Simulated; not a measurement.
# Ge5H2 (hydrogen-terminated (110) film, 5 layers): band gap by G0W0 on PBEsol, part 2 of 2

How far does one-shot GW move the PBEsol gap of Ge5H2 (hydrogen-terminated (110) film, 5 layers)?

PBEsol, then G0W0 on it, plane waves, PAW. Known limits of the many-body steps: not at the basis limit; coarse mesh for a sheet; no spin-orbit coupling.

So far. Step 2 (The PBEsol band structure): The gap is indirect, with the least direct gap 0.34 eV higher.

### 3. One-shot GW

G0W0 replaces the xc potential by the self-energy, built once from these orbitals. Only a window of levels is corrected, while the sums run over the empty bands that the input names. This step takes PAW set soft_1 files.

This step: G0W0 on PBEsol, plane waves, PAW; PAW set soft_1.

input.yaml reads:

```yaml
crystal:
  lattice:
    - [4.000810168, 0.0, 0.0]
    - [0.0, 5.658, 0.0]
    - [0.0, 0.0, 44.2]
  atoms:
    - { symbol: Ge, position: [0.0, 0.0029421802, 0.4100844888] }
    - { symbol: Ge, position: [0.0, 0.7500327669, 0.4547781632] }
    - { symbol: Ge, position: [0.5, 0.4999672331, 0.4547781632] }
    - { symbol: Ge, position: [0.5, 0.2470578198, 0.4100844888] }
    - { symbol: Ge, position: [0.0, -0.0002244837, 0.5] }
    - { symbol: Ge, position: [0.0, 0.7500327669, 0.5452218368] }
    - { symbol: Ge, position: [0.5, 0.4999672331, 0.5452218368] }
    - { symbol: Ge, position: [0.5, 0.2502244837, 0.5] }
    - { symbol: Ge, position: [0.0, 0.0029421802, 0.5899155112] }
    - { symbol: Ge, position: [0.5, 0.2470578198, 0.5899155112] }
    - { symbol: H, position: [0.0, 0.8436833107, 0.381492143] }
    - { symbol: H, position: [0.5, 0.4063166893, 0.381492143] }
    - { symbol: H, position: [0.0, 0.8436833107, 0.618507857] }
    - { symbol: H, position: [0.5, 0.4063166893, 0.618507857] }
  periodic: [true, true, false]
kpoints:
  mp_grid: { grid: [4, 4, 1] }
hamiltonian:
  xc: pbesol
  pseudopotentials: { kind: paw, paw: { folder: soft_1 }, xc_functional: pbe }
scf:
  occupations: { method: fixed }
  convergence: { dr2_threshold: 1.0e-10 }
gw:
  n_empty_bands: 1475
  ecut_chi: 75.0
  qp_bands: [v4, c4]
  qp_kpoints: band_edges
  screening: { model: contour_deformation }
```

Launch:

```sh
$ dft run input.yaml --threads 3 --pin off --max-ram 92160MiB --backend cuda --events-out ev --progress --plain --runs-dir out --devices 1 --max-vram 13GiB
```

Numbers of over 12 decimals in the logs are rounded to 6 here.

The log of the run:

```text
GPUs: using 1 of 1 available (devices: 1).
[...]
GPU FFT provider: cuFFT
GPU libraries: cuBLAS 13.8.2, cuFFT 12.4.0, cuSOLVER 12.3.4
Crystal: 14 atoms, lattice volume = 1000.537 Å³
Basis set: ecut = 420 eV, 19689 PW (Γ)
Bands: 87, of which v1, the nominal top of the filled ones, is band 72 counted from 1 (71 counted from 0)
Symmetry: 8 space group operations
[...]
k-points: 9 of 16
[...]
GPU buffer pool allocated for 324000 grid points (all kernels)
[...]
SCF iter   1: F=—  HF=-42597.480912 eV  |F-HF|=—  |Δ(HF+E_count)|=         —  Δρ=2.38e-2  dr2=4.70e0  ethr=3.10e-3  ⟨swp⟩=6.1  Hψ=2705  notcnv=0  defer=108
[...]
SCF iter  12: F=-42596.278973 eV  HF=-42596.278973 eV  |F-HF|=5.09e-11  |Δ(HF+E_count)|=  4.44e-10  Δρ=2.79e-8  dr2=9.21e-12  ethr=1.00e-12  ⟨swp⟩=17.6  Hψ=4229  notcnv=0
SCF 1 converged in 12 iterations: F = -42596.278973 eV  dr2 = 9.21e-12
[...]
NSCF: frozen V_eff on 9 k-points
the band table was solved once the SCF had ended and its energy, with any forces and stress, was formed, with the checks that follow a solve (3597 applications of the Hamiltonian). They found nothing against the state; the energy, forces and stress were not computed again (output.eigenvalues in the input reference)
[...]
WARN: eigensolver did not converge (k=4): 2 band(s) unlocked after 6 eigensolves, warm-restarted (20 sweeps on the last) at ethr=2.60e-11 eV (storage-precision floor; scheduled 1.00e-12 eV) (lowest unlocked band 1550, counted from 0; max residual 1.94e-4 eV among the unlocked bands, 1.94e-4 eV over every band; other slots of this pass that fall short are told together in one closing line; warning suppressed until the next SCF loop or pass starts)
G₀W₀ screening: q 1/9
[... further progress lines ...]
SCF converged after 12 iterations
Free energy (F): -42596.278973 eV
[...]
Internal energy: -42596.278973 eV  (E = F + TS)
E sigma→0 (E₀):  -42596.278973 eV
Fermi energy:    -4.257446 eV
[...]
--- Band table (eV; the first three rows and the last of 9) ---
  k-point 0: bands = [... 68 lower, -5.2965, -4.9338, -4.8083, -4.2574, -3.2486, -3.0894, -2.7481, -2.4913, ... 11 higher]
  k-point 1: bands = [... 68 lower, -5.4924, -5.2806, -5.0985, -4.9613, -3.2060, -3.1480, -2.9634, -2.6203, ... 11 higher]
  k-point 2: bands = [... 68 lower, -5.7586, -5.6765, -5.6723, -5.5372, -3.5868, -3.2669, -2.7203, -2.6905, ... 11 higher]
  k-point 8: bands = [... 68 lower, -6.3502, -6.3502, -5.9303, -5.9303, -2.9665, -2.9665, -1.2790, -1.2790, ... 11 higher]
  ° read free of the cell's end (the report's vacuum.weakly_bound_levels)
--- G₀W₀: contour deformation, 7 samples at zero and on the imaginary axis and 1 off it, 16 q-points, 1475 empty bands' worth ---
  eigenvalues of the whole cell's RPA ε∞ on this k-mesh (on a slab, of 1 + 4πα/V) = 1.2291, 3.6359, 8.2362; static W/v taken at q = 0 is 0.370119
  band pass: the eigensolver left bands unlocked in 1 slot; of largest residual, k=4: 1 band unlocked, the lowest band 1551 (counted from 1), max residual 1.94e-4 eV over all its bands; `*` marks the rows of those k-points, and any row can be off: every row's sums read bands of every k-point
  bands read: the sum over 1547 bands ends inside a degenerate multiplet in 3 slots, whose members it reads at an even weight; the widest, k=6: bands 1547 to 1548 (counted from 1) at 1/2 each
  gw.qp_kpoints: band_edges: 5 of 9 stored k-points solved, in 1 pass; an edge of the gap read off the rows below is read off those points alone
    valence top: of the k-points left out ik 4 came nearest to being solved in a further pass, in band 72 (counted from 1, as in the quasiparticle table): it holds the edge there only if its correction is more favourable than any solved in that band by at least 1.107 eV; those differ by 0.081 eV
    conduction bottom: of the k-points left out ik 3 came nearest to being solved in a further pass, in band 73 (counted from 1, as in the quasiparticle table): it holds the edge there only if its correction is more favourable than any solved in that band by at least 0.550 eV; those differ by 0.245 eV
    ik  band        ε_KS         Σx   Σc(E_QP)       V_xc       Z   E_QP_lin       E_QP  E_QP is
     0    69     -5.2965   -15.4405     1.1583   -13.9101  0.7324    -5.6739    -5.6686  root
     0    70     -4.9338   -14.5140     0.7107   -13.4865  0.7397    -5.2540    -5.2506  root
     0    71     -4.8083   -15.5018     1.0450   -14.0764  0.7341    -5.1940    -5.1886  root
     0    72     -4.2574   -15.5750     0.8279   -14.4129  0.7416    -4.5955    -4.5915  root
     0    73     -3.2486    -7.3568    -3.6765   -11.2954  0.7475    -2.9841    -2.9866  root
     0    74     -3.0894   -11.7831    -3.4536   -15.8633  0.7405    -2.4436    -2.4628  root
     0    75     -2.7481    -7.6655    -3.7643   -11.7742  0.7404    -2.3989    -2.4037  root
     0    76     -2.4913    -6.4132    -3.5410   -10.1782  0.7530    -2.2655    -2.2674  root
     1    69     -5.4924   -15.3952     1.0080   -14.0633  0.7335    -5.8201    -5.8162  root
     1    70     -5.2806   -14.7594     0.9481   -13.4741  0.7358    -5.6219    -5.6178  root
     1    71     -5.0985   -15.4230     1.1446   -13.8888  0.7321    -5.4941    -5.4881  root
     1    72     -4.9613   -15.1910     1.0194   -13.8144  0.7343    -5.3227    -5.3184  root
     1    73     -3.2060    -9.7809    -3.4850   -13.7566  0.7448    -2.7053    -2.7153  root
     1    74     -3.1480    -7.7544    -3.5653   -11.6026  0.7461    -2.8621    -2.8652  root
     1    75     -2.9634    -9.6835    -3.4779   -13.5744  0.7434    -2.5438    -2.5504  root
     1    76     -2.6203    -8.1020    -3.7614   -12.2360  0.7368    -2.2421    -2.2478  root
     2    69     -5.7586   -15.3548     1.4105   -13.4862  0.7199    -6.2260    -6.2166  root
     2    70     -5.6765   -14.9920     1.1372   -13.4840  0.7321    -6.0527    -6.0473  root
     2    71     -5.6723   -15.2737     1.3658   -13.5252  0.7285    -6.0612    -6.0550  root
     2    72     -5.5372   -15.4386     1.3408   -13.6825  0.7277    -5.9594    -5.9524  root
     2    73     -3.5868    -9.6568    -3.3688   -13.4832  0.7478    -3.1206    -3.1291  root
     2    74     -3.2669   -10.0377    -3.2963   -13.7272  0.7435    -2.8680    -2.8737  root
     2    75     -2.7203    -8.8624    -3.5486   -12.8669  0.7390    -2.2545    -2.2644  root
     2    76     -2.6905    -7.7824    -3.6240   -11.6937  0.7419    -2.3997    -2.4032  root
     6    69     -7.0621   -14.8450     1.7695   -12.6353  0.7125    -7.5124    -7.5023  root
     6    70     -7.0621   -14.8450     1.7695   -12.6353  0.7125    -7.5124    -7.5023  root
     6    71     -6.2582   -14.9007     1.4612   -13.0241  0.7236    -6.6809    -6.6737  root
     6    72     -6.2582   -14.9007     1.4612   -13.0241  0.7236    -6.6809    -6.6737  root
     6    73     -3.0075    -7.1965    -3.5379   -10.9797  0.7514    -2.7602    -2.7622  root
     6    74     -3.0075    -7.1965    -3.5379   -10.9797  0.7514    -2.7602    -2.7622  root
     6    75     -2.8030    -7.5805    -3.5704   -11.3977  0.7487    -2.5541    -2.5562  root
     6    76     -2.8030    -7.5805    -3.5704   -11.3977  0.7487    -2.5541    -2.5562  root
     8    69     -6.3502   -15.0256     1.5503   -13.0449  0.7207    -6.7882    -6.7805  root
     8    70     -6.3502   -15.0256     1.5503   -13.0449  0.7207    -6.7882    -6.7805  root
     8    71     -5.9303   -14.8913     1.2386   -13.2699  0.7303    -6.3190    -6.3130  root
     8    72     -5.9303   -14.8913     1.2386   -13.2699  0.7303    -6.3190    -6.3130  root
     8    73     -2.9665    -9.6599    -3.4444   -13.5332  0.7444    -2.5307    -2.5377  root
     8    74     -2.9665    -9.6599    -3.4444   -13.5332  0.7444    -2.5307    -2.5377  root
     8    75     -1.2790    -8.6362    -4.1004   -13.2222  0.7305    -0.7827    -0.7934  root
     8    76     -1.2790    -8.6362    -4.1004   -13.2222  0.7305    -0.7827    -0.7934  root
```

Wall time 1.9 min (1 × NVIDIA H100 80GB HBM3 (shared by 6 runs) with 3 threads of AMD EPYC 7R13 (Zen 3), shared host); peak memory 9.3 GiB.

Numbers from this step:

| Quantity | Value |
| --- | --- |
| bands summed | 1547 |
| plane waves in the screening matrix | 1437 |
| q-points in the mesh | 16 |
| G0W0 gap on the mesh | 1.462 eV |
| k of the valence top | 0, 0, 0 |
| k of the conduction bottom | 0, -0.5, 0 |
| starting gap on the mesh | 0.6707 eV |
| Z at the valence top | 0.7416 |
| Z at the conduction bottom | 0.7478 |
| least direct G0W0 gap on the computed points | 1.605 eV |

The gap on the mesh goes from 0.67 eV to 1.46 eV, a correction of +0.79 eV. Between the two edge states, bare exchange in place of the xc potential would open the gap by 4.99 eV, and correlation takes back 4.20 eV.

Limits: finite bands, cutoff and mesh; coarse mesh for a sheet; no spin-orbit coupling. v1 is the top filled band, c1 the lowest empty one. The levels before and after the correction (eV, zero at the valence-band top of each column):

|  | conduction bottom | valence top |
| --- | --- | --- |
| Kohn-Sham | 0.67 | 0.00 |
| G0W0 | 1.46 | 0.00 |

|  | level | occupation | energy (eV) |
| --- | --- | --- | --- |
| Kohn-Sham | Γ v3 | 2 | -0.676 |
| Kohn-Sham | Γ v2 | 2 | -0.551 |
| Kohn-Sham | Γ v1 | 2 | 0.000 |
| Kohn-Sham | Γ c1 | 0 | 1.009 |
| Kohn-Sham | Γ c2 | 0 | 1.168 |
| Kohn-Sham | Γ c3 | 0 | 1.509 |
| Kohn-Sham | (0 -0.5 0) v3 | 2 | -1.419 |
| Kohn-Sham | (0 -0.5 0) v2 | 2 | -1.415 |
| Kohn-Sham | (0 -0.5 0) v1 | 2 | -1.280 |
| Kohn-Sham | (0 -0.5 0) c1 | 0 | 0.671 |
| Kohn-Sham | (0 -0.5 0) c2 | 0 | 0.991 |
| Kohn-Sham | (0 -0.5 0) c3 | 0 | 1.537 |
| G0W0 | Γ v3 | 2 | -0.659 |
| G0W0 | Γ v2 | 2 | -0.597 |
| G0W0 | Γ v1 | 2 | 0.000 |
| G0W0 | Γ c1 | 0 | 1.605 |
| G0W0 | Γ c2 | 0 | 2.129 |
| G0W0 | Γ c3 | 0 | 2.188 |
| G0W0 | (0 -0.5 0) v3 | 2 | -1.456 |
| G0W0 | (0 -0.5 0) v2 | 2 | -1.463 |
| G0W0 | (0 -0.5 0) v1 | 2 | -1.361 |
| G0W0 | (0 -0.5 0) c1 | 0 | 1.462 |
| G0W0 | (0 -0.5 0) c2 | 0 | 1.718 |
| G0W0 | (0 -0.5 0) c3 | 0 | 2.327 |

How the two edges are built up, in eV (the quasiparticle level is the starting level plus Σx plus Σc less Vxc):

| run | edge | start | Σx | Σc | Vxc | Z | QP |
| --- | --- | --- | --- | --- | --- | --- | --- |
| G0W0 | valence top | -4.26 | -15.57 | 0.83 | -14.41 | 0.74 | -4.59 |
| G0W0 | conduction bottom | -3.59 | -9.66 | -3.37 | -13.48 | 0.75 | -3.13 |

### 4. What spin-orbit coupling does to the gap

The many-body steps leave out spin-orbit coupling, so its effect is taken from a two-component run, with twice the bands.

This step: DFT, PBEsol with spin-orbit coupling, plane waves, PAW; PAW set soft_1.

Edit input.yaml of step 3 so:

```diff
@@ -22,14 +22,20 @@
 kpoints:
-  mp_grid: { grid: [4, 4, 1] }
+  mp_grid: { grid: [6, 4, 1] }
+  band_path:
+    path: [[0.0, 0.0, 0.0], [0.5, 0.0, 0.0], [0.5, 0.5, 0.0], [0.0, 0.5, 0.0]]
+    npoints: 1
 hamiltonian:
   xc: pbesol
-  pseudopotentials: { kind: paw, paw: { folder: soft_1 }, xc_functional: pbe }
+  pseudopotentials: { kind: paw_fr, paw: { folder: soft_1 }, xc_functional: pbe }
 scf:
-  occupations: { method: fixed }
-  convergence: { dr2_threshold: 1.0e-10 }
-gw:
-  n_empty_bands: 1475
-  ecut_chi: 75.0
-  qp_bands: [v4, c4]
-  qp_kpoints: band_edges
-  screening: { model: contour_deformation }
+  occupations: { method: fermi_dirac, width: 0.02 }
+  n_extra_bands: 16
+magnetization:
+  noncollinear: true
+  spin_orbit: true
+output:
+  eigenvalues: true
+  write_density: true
+  write_potential: true
+  elf: true
+  volumetric_format: npy
```

The log of the run:

```text
[...]
GPUs: using 1 of 1 available (devices: 1).
[...]
non-collinear run that drives no moment, with spin-orbit: no starting moment large enough to seed its density (crystal.atoms[].spin), no starting occupations that ask for one, no magnetisation constraint and no magnetic field, so the semilocal B_xc is pinned to zero
[...]
GPU FFT provider: cuFFT
GPU libraries: cuBLAS 13.8.2, cuFFT 12.4.0, cuSOLVER 12.3.4
Crystal: 14 atoms, lattice volume = 1000.537 Å³
Basis set: ecut = 420 eV, 19689 PW (Γ)
Bands: 160, of which v1, the nominal top of the filled ones, is band 144 counted from 1 (143 counted from 0)
Symmetry: 8 space group operations + 8 with time reversal
[...]
k-points: 12 of 24
Projection manifold: j_resolved (fully-relativistic pseudo-atomic orbitals)
[...]
GPU buffer pool allocated for 324000 grid points (all kernels)
[...]
SCF iter   1: F=—  HF=-42598.603892 eV  |F-HF|=—  |Δ(HF+E_count)|=         —  Δρ=2.38e-2  dr2=4.71e0  dr2_m=0.00e0 (ungated)  ethr=3.10e-3  |M|=0.00e0 ∫|m|=0.00e0 μB  |m|>n=0.0e0 m-floor=0.0e0 τ_xc=0.0e0  β_m=0.30  ⟨swp⟩=8.8  Hψ=5080  notcnv=0  defer=2
[...]
spin=Noncollinear: Resta preconditioning applied to the charge; magnetization (m_x, m_y, m_z) channels mix plain (no charge-response kernel on spin).
[...]
SCF converged after 9 iterations
Magnetization: |M| = 0.0000 μB,  M = (+0.0000, +0.0000, +0.0000) μB
Absolute magnetization: 0.0000 μB (∫|m|)
  site 0: m = (+0.0000, +0.0000, +0.0000) μB, |m| = 0.0000 μB  (R = 0.64 Å)
  site 1: m = (+0.0000, +0.0000, +0.0000) μB, |m| = 0.0000 μB  (R = 1.01 Å)
  site 2: m = (+0.0000, +0.0000, +0.0000) μB, |m| = 0.0000 μB  (R = 1.01 Å)
  site 3: m = (+0.0000, +0.0000, +0.0000) μB, |m| = 0.0000 μB  (R = 0.64 Å)
  site 4: m = (+0.0000, +0.0000, +0.0000) μB, |m| = 0.0000 μB  (R = 1.01 Å)
  site 5: m = (+0.0000, +0.0000, +0.0000) μB, |m| = 0.0000 μB  (R = 1.01 Å)
  site 6: m = (+0.0000, +0.0000, +0.0000) μB, |m| = 0.0000 μB  (R = 1.01 Å)
  site 7: m = (+0.0000, +0.0000, +0.0000) μB, |m| = 0.0000 μB  (R = 1.01 Å)
  site 8: m = (+0.0000, +0.0000, +0.0000) μB, |m| = 0.0000 μB  (R = 0.64 Å)
  site 9: m = (+0.0000, +0.0000, +0.0000) μB, |m| = 0.0000 μB  (R = 0.64 Å)
  site 10: m = (+0.0000, +0.0000, +0.0000) μB, |m| = 0.0000 μB  (R = 0.64 Å)
  site 11: m = (+0.0000, +0.0000, +0.0000) μB, |m| = 0.0000 μB  (R = 0.64 Å)
  site 12: m = (+0.0000, +0.0000, +0.0000) μB, |m| = 0.0000 μB  (R = 0.64 Å)
  site 13: m = (+0.0000, +0.0000, +0.0000) μB, |m| = 0.0000 μB  (R = 0.64 Å)
Free energy (F): -42597.400926 eV
[...]
Internal energy: -42597.400926 eV  (E = F + TS)
E sigma→0 (E₀):  -42597.400926 eV
Fermi energy:    -3.928621 eV
[...]
--- Band table (eV; the first three rows and the last of 12) ---
  k-point 0: bands = [... 140 lower, -4.8227, -4.8227, -4.2620, -4.2620, -3.2588, -3.2588, -3.0991, -3.0991, ... 12 higher]
  k-point 1: bands = [... 140 lower, -5.0925, -5.0925, -4.9650, -4.9650, -3.2149, -3.2149, -3.1575, -3.1575, ... 12 higher]
  k-point 2: bands = [... 140 lower, -5.6503, -5.6503, -5.5186, -5.5186, -3.5953, -3.5953, -3.2765, -3.2765, ... 12 higher]
  k-point 11: bands = [... 140 lower, -5.9326, -5.9326, -5.9326, -5.9326, -2.9803, -2.9803, -2.9803, -2.9803, ... 12 higher]
```

Elapsed: 19 s, on 1 × NVIDIA H100 80GB HBM3 (shared by 6 runs) with 3 threads; peak memory 2.7 GiB.

This step gave:

| Item | Value |
| --- | --- |
| gap | 0.6667 eV |
| valence top at | Γ |
| conduction bottom at | Y |
| least direct gap | 1.003 eV |
| cell height | 44.2 Å |
| thickness between outer atoms | 10.48 Å |
| ionisation potential (top face) | 4.262 eV |
| electron affinity (top face) | 3.595 eV |

The gap stands −0.01 eV against PBEsol.

With spin-orbit coupling the PBEsol gap goes from 0.679 eV to 0.667 eV, a change of −0.012 eV, read at the same corners and edge points and on the mesh. Added to the G0W0 gap, 1.462 eV, it gives 1.450 eV.

### 5. Results

| Quantity | Value |
| --- | --- |
| PBEsol gap | 0.68 eV, indirect |
| G0W0 gap on the mesh | 1.46 eV, from k = Γ to k = (0.000, -0.500, 0.000) |
| with the spin-orbit change | 1.45 eV |
| GW settings | 4×4×1 mesh, 1475 empty bands, screening to 75 eV, PAW set soft_1 files |
| known limits | not at the basis limit; coarse mesh for a sheet |

**Reading.** G0W0 changes the gap by +0.79 eV, from 0.67 eV to 1.46 eV on the mesh: the valence edge shifts by −0.33 eV and the conduction edge by +0.46 eV on the run's own scale; in a sheet such absolute shifts are far from their band limit. Z is 0.74 and 0.75 at the edges, as usual for well-defined quasiparticles. The GW step took 1.9 min, about 8.2 times the 14 s of the PBEsol step. The run is at finite bands, cutoff and mesh; with a second rung (668 bands and 41 eV gave 1.36 eV, 1547 bands and 75 eV 1.46 eV), a line in one over the bands estimates the limit at 1.54 eV on this mesh. In a film the band edges may be surface states, so its gap need not approach the bulk's. At these cutoffs the gaps of films stand short of the band limit, often by tenths of an eV, while the trend with thickness is less touched. The mesh in the plane is coarse for a sheet; gap and any exciton binding can still move on denser ones.

[Paths, hosts, dates, memory and timing lines, banners, echoed tables and standing remarks are left out of the program output.]

[Logs are printed without paths, hosts, clocks, repeated set-up lines and the standing remarks that a program may print on its own settings, such as how far it seeks lower states.]

[Runs of the session that timed out or met a known fault of the program may be left out.]

[Cells called generated may have been cut or substituted from an entry of the Crystallography Open Database or the Materials Project.]

[Hosts, paths, dates, database ids (printed as entryN), source tags and the programs' standing remarks are cut or masked in the printed files.]
